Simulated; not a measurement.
## NaAlTeO (built on the sites of a database entry of NaAlO2): relaxing the cell for a phonon run

Wanted: the relaxed cell of NaAlTeO (built on the sites of a database entry of NaAlO2).

Program: an electronic-structure code. Level of theory: DFT PBEsol, scalar-relativistic, plane waves, PAW. Results are calculated unless marked as measured.

The structure was built from a prototype and need not be the compound's stable phase.

### 1. Set-up

Symmetry: R3m, No. 160, trigonal system. The conventional cell has a = 3.100 Å, b = 3.100 Å, c = 17.163 Å, α = 90.00°, β = 90.00°, γ = 120.00°. Nearest to Na lie 3 O at 2.54 Å and 3 Te at 2.54 Å. Nearest to Al lie 3 Te at 2.08 Å and 3 O at 2.08 Å. Nearest to Te lie 3 Al at 2.08 Å and 3 Na at 2.54 Å and 6 Te at 3.10 Å. O has 3 Al at 2.08 Å and 3 Na at 2.54 Å nearest. Farther neighbours and most contacts between anions are not listed.

### 2. Probe on a coarse mesh

First a cheap look: the gap decides the mesh and the occupations, the pressure tells how far the cell has to move.

Contents of input.yaml:

```yaml
crystal:
  lattice:
    - [1.54984, 0.8948, 5.72094]
    - [-1.54984, 0.8948, 5.72094]
    - [0.0, -1.7896, 5.72094]
  atoms:
    - { symbol: Na, position: [0.0, 0.0, 0.0] }
    - { symbol: Al, position: [0.5, 0.5, 0.5] }
    - { symbol: Te, position: [0.228, 0.228, 0.228] }
    - { symbol: O, position: [0.772, 0.772, 0.772] }
kpoints:
  mp_grid: { grid: [6, 6, 6] }
hamiltonian:
  xc: pbesol
scf:
  occupations: { method: gaussian, width: 0.1 }
output:
  forces: true
  stress: true
  eigenvalues: true
```

Command:

```
$ dft run input.yaml --threads 4 --pin off --max-ram 7168MiB --backend cpu --events-out ev --progress --plain --runs-dir out
```

Numbers of over 12 decimals in the logs are rounded to 6 here.

Output:

```text
[...]
--- Band table (eV; the first three rows and the last of 32) ---
  k-point 0: bands = [... 13 lower, 10.5918, 11.9097, 14.8452, 14.8452, 15.0902, 20.3522, 20.3522, 20.7744]
  k-point 1: bands = [... 13 lower, 10.2885, 11.7971, 12.3083, 13.8863, 16.1310, 18.7328, 20.9319, 21.7863]
  k-point 2: bands = [... 13 lower, 9.2703, 9.7106, 11.7735, 12.6641, 16.8954, 18.2480, 18.9258, 21.9752]
  k-point 31: bands = [... 13 lower, 10.6030, 10.6030, 14.8095, 14.8095, 16.9214, 18.5058, 20.3520, 20.3520]
[key lines of the parts left out:]
SCF converged after 7 iterations
Free energy (F): -9455.629896 eV
Fermi energy:    14.999409 eV
P = ⅓ Tr σ = 104.6630 GPa (1046.630 kbar)
```

Run time: 1.4 s. Hardware: 4 threads of Arm Neoverse V2, shared host; peak memory 0.35 GiB.

Numbers from this step:

```yaml
pressure: 104.7 GPa
volume_per_atom: 11.90 Å³
gap_on_the_k_mesh: 0.2450 eV
direct_gap_on_mesh: 0.2450 eV
```

The coarse mesh shows a gap of 0.25 eV and a pressure of 104.7 GPa.

### 3. Rough relaxation

The start is far from rest, so a relaxation with loose tolerances brings it close first.

Changes to input.yaml since step 2:

```diff
@@ -11,3 +11,3 @@
 kpoints:
-  mp_grid: { grid: [6, 6, 6] }
+  mp_grid: { grid: [9, 9, 9] }
 hamiltonian:
@@ -20 +20,6 @@
   eigenvalues: true
+relax:
+  adjacent_minimum: "off"
+  f_tol: 0.05
+  max_steps: 80
+  cell: { stress_tol: 0.5 }
```

Output:

```text
[...]
Crystal: 4 atoms, lattice volume = 47.603 Å³
Basis set: ecut = 420 eV, 931 PW (Γ), FFT grids on a1−a3, a2−a3, a3, exchange–correlation on 48×48×90 points (8 copies of the dense FFT grid, shifted against one another)
Bands: 21, of which v1, the nominal top of the filled ones, is band 17 counted from 1 (16 counted from 0)
Symmetry: 6 space group operations
[...]
cell:  # Å, volume = 69.9392 Å³
    - [1.709502, 0.986981, 6.908614]
    - [-1.709502, 0.986981, 6.908614]
    - [1.9046787783548854e-16, -1.973962, 6.908614]
  atoms:
    - { symbol: Na, position: [0.022424, 0.022424, 0.022424] }
    - { symbol: Al, position: [0.475508, 0.475508, 0.475508] }
    - { symbol: Te, position: [0.233591, 0.233591, 0.233591] }
    - { symbol: O, position: [0.768478, 0.768478, 0.768478] }
[key lines of the parts left out:]
SCF converged after 6 iterations
Free energy (F): -9464.333402 eV
Fermi energy:    9.461229 eV
P = ⅓ Tr σ = -0.3565 GPa (-3.565 kbar)
```

Run time: 26 s. Hardware: 4 threads; peak memory 0.5 GiB.

The steps of the relaxation:

```csv
step,energy less that of the first step (eV),largest force component (eV/Å),pressure (GPa),volume (Å³)
1,0.0000,16.4842,104.44,47.60
2,-6.1409,5.6130,42.16,53.37
3,-7.7716,2.4132,19.73,57.86
4,-8.3594,0.4565,7.06,62.14
5,-8.4452,0.2459,2.30,64.77
6,-8.4493,0.2373,-0.23,66.02
7,-8.4572,0.0292,0.06,66.02
8*,-8.6328,0.0422,3.16,66.02
9,-8.6609,0.0294,1.04,68.10
10,-8.6648,0.0395,-0.39,69.94
11*,-8.6728,0.0396,-0.36,69.94
```

Relaxation steps marked * repeat the geometry before them on a plane-wave basis chosen anew for their cell, so energy and pressure can jump there.

The run keeps the 6 symmetry operations that it works with, so distortions that break them were not tested.

```csv
cell as run,before,after,change
a (Å),5.994,7.185,+19.9 %
b (Å),5.994,7.185,+19.9 %
c (Å),5.994,7.185,+19.9 %
α (°),29.97,27.53,-8.1 %
β (°),29.97,27.53,-8.1 %
γ (°),29.97,27.53,-8.1 %
volume (Å³/atom),11.90,17.48,+46.9 %
```

The atoms that moved most (Å, as changes of fractional coordinates times the final cell):

```csv
atom,dx,dy,dz,length
Al2,0.000,0.000,-0.508,0.508
Na1,0.000,0.000,0.465,0.465
Te3,0.000,0.000,0.116,0.116
O4,0.000,0.000,-0.073,0.073
```

Numbers from this step:

```yaml
pressure: -0.3565 GPa
volume_per_atom: 17.48 Å³
gap_on_the_k_mesh: 0 eV
```

In this step the volume went from 11.90 to 17.48 Å³/atom.

### 4. Relaxation

Harmonic phonons are second derivatives at a point where the forces vanish, and they are wanted at zero stress, so atoms and cell are relaxed first.

Contents of input.yaml:

```yaml
crystal:
  lattice:
    - [1.7095015127, 0.9869811586, 6.9086139944]
    - [-1.7095015127, 0.9869811586, 6.9086139944]
    - [0.0, -1.9739623171, 6.9086139944]
  atoms:
    - { symbol: Na, position: [0.0224239066, 0.0224239066, 0.0224239066] }
    - { symbol: Al, position: [0.4755077526, 0.4755077526, 0.4755077526] }
    - { symbol: Te, position: [0.2335906846, 0.2335906846, 0.2335906846] }
    - { symbol: O, position: [0.7684776562, 0.7684776562, 0.7684776562] }
kpoints:
  mp_grid: { grid: [12, 12, 12] }
hamiltonian:
  xc: pbesol
scf:
  occupations: { method: gaussian, width: 0.1 }
output:
  forces: true
  stress: true
  eigenvalues: true
  write_density: true
  write_potential: true
  elf: true
  volumetric_format: npy
relax:
  adjacent_minimum: "off"
  f_tol: 0.005
  max_steps: 80
  cell: { stress_tol: 0.05 }
```

Output:

```text
[...]
Crystal: 4 atoms, lattice volume = 69.939 Å³
Basis set: ecut = 420 eV, 1379 PW (Γ), FFT grids on a1−a2, a2, −a2+a3, exchange–correlation on 48×100×48 points (8 copies of the dense FFT grid, shifted against one another)
Bands: 21, of which v1, the nominal top of the filled ones, is band 17 counted from 1 (16 counted from 0)
[... 1 set-up line as in the run before ...]
[...]
k-points: 189 of 1728 (time reversal used)
[...]
SCF iter   1: F=—  HF=-9464.389854 eV  |F-HF|=—  |Δ(HF+E_count)|=         —  Δρ=1.27e-2  dr2=1.72e-1  ethr=1.77e-3  ⟨swp⟩=6.1  Hψ=20302  notcnv=0
[...]
SCF iter   8: F=-9464.355194 eV  HF=-9464.355194 eV  |F-HF|=3.38e-8  |Δ(HF+E_count)|=   2.04e-7  Δρ=8.86e-6  dr2=9.04e-8  ethr=2.94e-10  ⟨swp⟩=8.2  Hψ=30068  notcnv=0
SCF 1 converged in 8 iterations: F = -9464.355194 eV  dr2 = 9.04e-8
[...]
relax step   1: F+E_penalty+E_count = -9464.35519409 eV  Δ(F+E_penalty+E_count) = +0.000e0 eV  max|allowed force component| = 5.675e-2 eV/Å  Δτ_max = 0.0000 Å  P = -0.493 GPa  Ω = 69.939 Å³  (8 SCF iters, dr2 threshold 1.00e-7 eV, accepted)
Crystal: 4 atoms, lattice volume = 69.040 Å³
[...]
SCF iter   7: F=-9464.355700 eV  HF=-9464.355700 eV  |F-HF|=1.66e-8  |Δ(HF+E_count)|=   1.61e-7  Δρ=1.14e-5  dr2=1.10e-7  ethr=1.18e-9  ⟨swp⟩=11.2  Hψ=32108  notcnv=0
SCF 2 converged in 7 iterations: F = -9464.355700 eV  dr2 = 1.10e-7
  Residual-converged pass: ⟨swp⟩=1.0  Hψ=4726  notcnv=0  max |occ|·‖R‖ = 7.1e-9 eV (tolerance 1.0e-8 eV)  dr2=1.10e-7  dr2_onsite=1.88e-8  max |Δocc| = 1.7e-10
relax step   2: F+E_penalty+E_count = -9464.35569975 eV  Δ(F+E_penalty+E_count) = -5.057e-4 eV  max|allowed force component| = 1.502e-1 eV/Å  Δτ_max = 0.0256 Å  P = +0.048 GPa  Ω = 69.040 Å³  energy of the carried Pulay correction = +1.135e-3 eV  (7 SCF iters, dr2 threshold 4.00e-7 eV, rejected (line search))
Crystal: 4 atoms, lattice volume = 69.522 Å³
[...]
SCF iter  11: F=-9464.357385 eV  HF=-9464.357385 eV  |F-HF|=1.09e-11  |Δ(HF+E_count)|=  7.28e-12  Δρ=1.16e-7  dr2=1.58e-11  ethr=1.00e-12  ⟨swp⟩=6.1  Hψ=18931  notcnv=0
SCF 3 converged in 11 iterations: F = -9464.357385 eV  dr2 = 1.58e-11
relax step   3: F+E_penalty+E_count = -9464.35738487 eV  Δ(F+E_penalty+E_count) = -2.191e-3 eV  max|allowed force component| = 4.238e-2 eV/Å  Δτ_max = 0.0075 Å  P = -0.173 GPa  Ω = 69.522 Å³  energy of the carried Pulay correction = +5.249e-4 eV  (11 SCF iters, accepted)
[...]
relax step   4: F+E_penalty+E_count = -9464.35730104 eV  Δ(F+E_penalty+E_count) = +8.383e-5 eV  max|allowed force component| = 6.298e-2 eV/Å  Δτ_max = 0.0093 Å  P = -0.322 GPa  Ω = 69.614 Å³  energy of the carried Pulay correction = +4.094e-4 eV  (7 SCF iters, dr2 threshold 1.72e-7 eV, accepted)
[...]
relax step   5: F+E_penalty+E_count = -9464.35820977 eV  Δ(F+E_penalty+E_count) = -9.087e-4 eV  max|allowed force component| = 1.246e-2 eV/Å  Δτ_max = 0.0047 Å  P = +0.057 GPa  Ω = 69.326 Å³  energy of the carried Pulay correction = +7.725e-4 eV  (6 SCF iters, dr2 threshold 4.00e-7 eV, accepted)
[...]
relax step   6: F+E_penalty+E_count = -9464.35815843 eV  Δ(F+E_penalty+E_count) = +5.134e-5 eV  max|allowed force component| = 2.266e-3 eV/Å  Δτ_max = 0.0013 Å  P = -0.012 GPa  Ω = 69.380 Å³  energy of the carried Pulay correction = +7.046e-4 eV  (6 SCF iters, dr2 threshold 1.80e-8 eV, accepted)
[...]
SCF iter   6: F=-9464.357583 eV  HF=-9464.357583 eV  |F-HF|=1.46e-11  |Δ(HF+E_count)|=  5.46e-11  Δρ=1.39e-7  dr2=2.44e-11  ethr=1.00e-12  ⟨swp⟩=5.4  Hψ=23209  notcnv=0
SCF 7 converged in 6 iterations: F = -9464.357583 eV  dr2 = 2.44e-11
relax step   7: F+E_penalty+E_count = -9464.35758254 eV  Δ(F+E_penalty+E_count) = +5.759e-4 eV  max|allowed force component| = 2.366e-3 eV/Å  Δτ_max = 0.0000 Å  P = -0.025 GPa  Ω = 69.380 Å³  stress off target by 3.35e-2 GPa  SCF on the basis re-selected at this cell (its energy is not comparable with the rows above)  (6 SCF iters)
basis re-selected at this cell: Δ(F+E_penalty+E_count) = +5.759e-4 eV, ΔP = -0.013 GPa vs the last step (what re-selecting the basis moved, of the pressure what is left beyond the Pulay correction that the steps carried, after the strain that the cell walked since its last selection, with what the two solves' SCF thresholds leave and, on support functions, any second-order correction that the steps lacked; it is no m [...]
SCF converged after 6 iterations
Free energy (F): -9464.357583 eV
[...]
Internal energy: -9464.351989 eV  (E = F + TS)
E sigma→0 (E₀):  -9464.354786 eV
Entropy (-TS):   -0.005593 eV (-1.398 meV/atom)
Fermi energy:    9.637141 eV
[...]
--- Forces (eV/Å), atoms counted from 1 ---
  atom   1  Na     0.00000000    -0.00000000    -0.00083280
  atom   2  Al    -0.00000000    -0.00000000    -0.00164257
  atom   3  Te    -0.00000000     0.00000000     0.00010739
  atom   4  O      0.00000000     0.00000000     0.00236482
  max |Σ_I F_I| component: 3.16e-6 eV/Å
--- Stress (GPa, compression-positive) ---
       -0.033472      -0.000000      -0.000000
       -0.000000      -0.033472       0.000000
       -0.000000       0.000000      -0.008495
  P = ⅓ Tr σ = -0.0251 GPa (-0.251 kbar)
--- Band table (eV; the first three rows and the last of 189) ---
  k-point 0: bands = [... 13 lower, 4.5082, 5.6644, 7.6096, 10.9142, 10.9142, 12.7261, 15.3470, 15.5095]
  k-point 1: bands = [... 13 lower, 4.4668, 5.7599, 7.8915, 10.0178, 10.6856, 12.8567, 14.7368, 15.2659]
  k-point 2: bands = [... 13 lower, 4.3567, 5.8823, 8.0680, 8.7949, 10.1615, 13.0237, 13.7264, 14.9067]
  k-point 188: bands = [... 13 lower, 4.5090, 4.5805, 9.0244, 10.9045, 10.9045, 11.0349, 15.5175, 15.5402]
--- Relaxed structure (6 steps of the walk, 5 accepted, 1 SCFs on fresh bases) ---
[...]
cell:  # Å, volume = 69.3797 Å³
    - [1.699646, 0.981291, 6.933062]
    - [-1.699646, 0.981291, 6.933062]
    - [0, -1.962582, 6.933062]
  atoms:
    - { symbol: Na, position: [0.021918, 0.021918, 0.021918] }
    - { symbol: Al, position: [0.475218, 0.475218, 0.475218] }
    - { symbol: Te, position: [0.234102, 0.234102, 0.234102] }
    - { symbol: O, position: [0.768761, 0.768761, 0.768761] }
```

Run time: 53 s. Hardware: 4 threads; peak memory 0.63 GiB.

Relaxation path:

```csv
step,energy less that of the first step (eV),largest force component (eV/Å),pressure (GPa),volume (Å³)
1,0.0000,0.0568,-0.49,69.94
2,-0.0005,0.1502,0.05,69.04
3,-0.0022,0.0424,-0.17,69.52
4,-0.0021,0.0630,-0.32,69.61
5,-0.0030,0.0125,0.06,69.33
6,-0.0030,0.0023,-0.01,69.38
7*,-0.0024,0.0024,-0.03,69.38
```

Relaxation steps marked * repeat the geometry before them on a plane-wave basis chosen anew for their cell, so energy and pressure can jump there. Relaxation step 2 was tried and not accepted.

Forces are held to the 6 operations that the run works with; a distortion that breaks them can't arise in this run.

```csv
"conventional cell, symmetrised",before,after,change
a (Å),3.419,3.399,-0.6 %
b (Å),3.419,3.399,-0.6 %
c (Å),20.726,20.799,+0.4 %
volume (Å³/atom),17.48,17.34,-0.8 %
```

The atoms that moved most (Å, as changes of fractional coordinates times the final cell):

```csv
atom,dx,dy,dz,length
Te3,0.000,0.000,0.011,0.011
Na1,0.000,0.000,-0.011,0.011
Al2,0.000,0.000,-0.006,0.006
O4,0.000,0.000,0.006,0.006
```

Final coordinates:

```xyz
4
Lattice="1.6996 0.9813 6.9331 -1.6996 0.9813 6.9331 0.0000 -1.9626 6.9331" Properties=species:S:1:pos:R:3 pbc="T T T"
Na    0.0000    0.0000    0.4559
Al    0.0000    0.0000    9.8842
Te    0.0000    0.0000    4.8691
O     0.0000    0.0000   15.9896
```

This step gave:

```
pressure        : -0.02515 GPa
volume per atom : 17.34 Å³
```

ELF in the ac plane of the cell as run, not the conventional one, at fractional y = 0.022, with atoms of Na within 0.2 Å of it. It is the smooth field of the valence electrons, not physical close to the nuclei.

Ten even steps from '_' (0.02) to '@' (0.78), each cell a mean:
```
**==**++____..::::..::==++++++--::..__--
--****##==__..------::::--------::..____
__::**##**..__::++++==::..::::::::......
..__..==**--__..==####**--........::::::
==--..__::::____::**%%@@##--......::----
****++::__________==##@@@@%%==....::--++
**####**==..______..++%%@@@@%%--..::--++
****######++::______::++%%@@@@##--..--++
********##%%**--..____::++%%@@@@**::::==
**##**++**##%%##==..____::++##%%##==::::
--****++++++##%%%%++..____..==**##++--..
::==##**++==++##%%%%==..______::==++--::
..::++##**==--++##%%##--________..::--::
....--**##**==--++##%%**::__________....
......--**##**====++##%%++..__::--..____
______..--**##**++++**####==__::****==__
..______..--**##**++++**##**::__==####++
**::______..--++##******####++....******
++**::____....::==**##****##**--__::**==
--++**..__......::--**********==..__--**
```
Columns run along a (7.2 Å), rows up along c (7.2 Å). Atoms in or near the plane, at fractional coordinates: Na at (0.02, 0.02).

Electrostatic potential energy in the ac plane of the cell as run, not the conventional one, at fractional y = 0.022, with atoms of Na within 0.2 Å of it. With pseudopotentials it is smooth inside the atoms' cores, unlike the true potential.

Ten even steps from '0' (-35 eV) to '9' (11 eV), each cell a mean:
```
10058999999999999997
72017999999999999999
97425899999999999999
99866789999999999999
99988889999999999999
99999889999889999999
88999999999988999999
87789999999998899999
87567999999999899999
97555689999999999999
99655568999999999999
99865766899999999999
99985686689999999999
99997578668999888999
99999756756999887899
99999975555799986578
89999998655689986215
48999999865579998400
03899999997778999720
00489999999888999971
```
Columns run along a (7.2 Å; values clipped at the 3rd and 97th percentile), rows up along c (7.2 Å). Atoms in or near the plane, at fractional coordinates: Na at (0.02, 0.02).

Valence density in the ac plane of the cell as run, not the conventional one, at fractional y = 0.022, with atoms of Na within 0.2 Å of it. It is the smooth field of the valence electrons, not physical close to the nuclei.

Values in e/Å³, 11 rows by 16 columns, each cell a mean:
```
 5 12  6  1  0  0  0  0  0  0  0  0  0  0  0  0
 0  1  3  2  0  0  0  0  0  0  0  0  0  0  0  0
 0  0  0  0  0  0  0  0  1  1  0  0  0  0  0  0
 0  0  0  0  0  0  0  0  0  1  1  1  0  0  0  0
 0  0  1  0  0  0  0  0  0  0  0  1  1  0  0  0
 0  0  1  1  1  0  0  0  0  0  0  0  0  0  0  0
 0  0  0  1  2  2  1  0  0  0  0  0  0  0  0  0
 0  0  0  0  1  3  2  1  0  0  0  0  0  0  0  0
 0  0  0  0  0  1  1  1  1  0  0  0  0  1  1  0
 2  0  0  0  0  0  0  1  1  1  0  0  0  1  6  9
16  6  0  0  0  0  0  0  0  0  0  0  0  0  1  9
```
Columns run along a (7.2 Å), rows up along c (7.2 Å). Atoms in or near the plane, at fractional coordinates: Na at (0.02, 0.02).

In this step the volume went from 17.48 to 17.34 Å³/atom.

### 5. Relaxing to small forces for the phonons

Phonons need a cell at rest on their own settings, so the relaxation is repeated with tight tolerances on forces and stress, using the mesh and the filling of the phonon run that follows.

Contents of input.yaml:

```yaml
crystal:
  lattice:
    - [1.6996458689, 0.981291, 6.9330618028]
    - [-1.6996458689, 0.981291, 6.9330618028]
    - [0.0, -1.9625819999, 6.9330618028]
  atoms:
    - { symbol: Na, position: [0.0219183422, 0.0219183422, 0.0219183422] }
    - { symbol: Al, position: [0.4752182029, 0.4752182029, 0.4752182029] }
    - { symbol: Te, position: [0.2341021262, 0.2341021262, 0.2341021262] }
    - { symbol: O, position: [0.7687613287, 0.7687613287, 0.7687613287] }
kpoints:
  mp_grid: { grid: [12, 12, 12] }
hamiltonian:
  xc: pbesol
scf:
  occupations: { method: methfessel_paxton, width: 0.15 }
output:
  forces: true
  stress: true
  eigenvalues: true
relax:
  adjacent_minimum: "off"
  f_tol: 0.001
  max_steps: 60
  cell: { stress_tol: 0.01 }
```

Output:

```text
[...]
Crystal: 4 atoms, lattice volume = 69.380 Å³
Basis set: ecut = 420 eV, 1385 PW (Γ), FFT grids on a1−a3, a2−a3, a3, exchange–correlation on 48×48×100 points (8 copies of the dense FFT grid, shifted against one another)
Bands: 21, of which v1, the nominal top of the filled ones, is band 17 counted from 1 (16 counted from 0)
[... 1 set-up line as in the run before ...]
[...]
--- Relaxed structure (6 steps of the walk, 6 accepted, 2 SCFs on fresh bases) ---
[...]
cell:  # Å, volume = 69.3559 Å³
    - [1.699697, 0.981320, 6.930268]
    - [-1.699697, 0.981320, 6.930268]
    - [0, -1.962641, 6.930268]
  atoms:
    - { symbol: Na, position: [0.021901, 0.021901, 0.021901] }
    - { symbol: Al, position: [0.475251, 0.475251, 0.475251] }
    - { symbol: Te, position: [0.234090, 0.234090, 0.234090] }
    - { symbol: O, position: [0.768758, 0.768758, 0.768758] }
[key lines of the parts left out:]
SCF converged after 7 iterations
Free energy (F): -9464.355184 eV
Fermi energy:    9.642840 eV
P = ⅓ Tr σ = 0.0001 GPa (0.001 kbar)
```

Run time: 46 s. Hardware: 4 threads; peak memory 0.63 GiB; 2.9 min of CPU time.

Little changed from the start: no atom moved by 0.005 Å and no cell edge by 0.1 %.

This step gave:

| Property | Result |
| --- | --- |
| pressure | 1.32e-4 GPa |

The largest force component left is 0.15 meV/Å and the pressure is 0.000 GPa, within the tolerances set. The cell now holds 17.34 Å³/atom.

### 6. Results

- space group after relaxation (within 0.01 Å): R3m
- lattice constant a: 3.399 Å
- lattice constant b: 3.399 Å
- lattice constant c: 20.791 Å
- volume per atom: 17.3 Å³

**Reading.** The largest force component left is 0.15 meV/Å and the pressure is 0.000 GPa, within the tolerances set. The cell now holds 17.34 Å³/atom. The relaxation keeps the symmetry of its start, so it says nothing on stability against lower symmetry. Spin-orbit coupling is left out, which can matter for the heavy elements here. The starting cell was built on a prototype and not taken from a measurement, so the phase need not exist.

[Logs are printed without paths, hosts, clocks, repeated set-up lines and the standing remarks that a program may print on its own settings, such as how far it seeks lower states.]

[Hosts, paths, dates, database ids (printed as entryN), source tags and the programs' standing remarks are cut or masked in the printed files.]
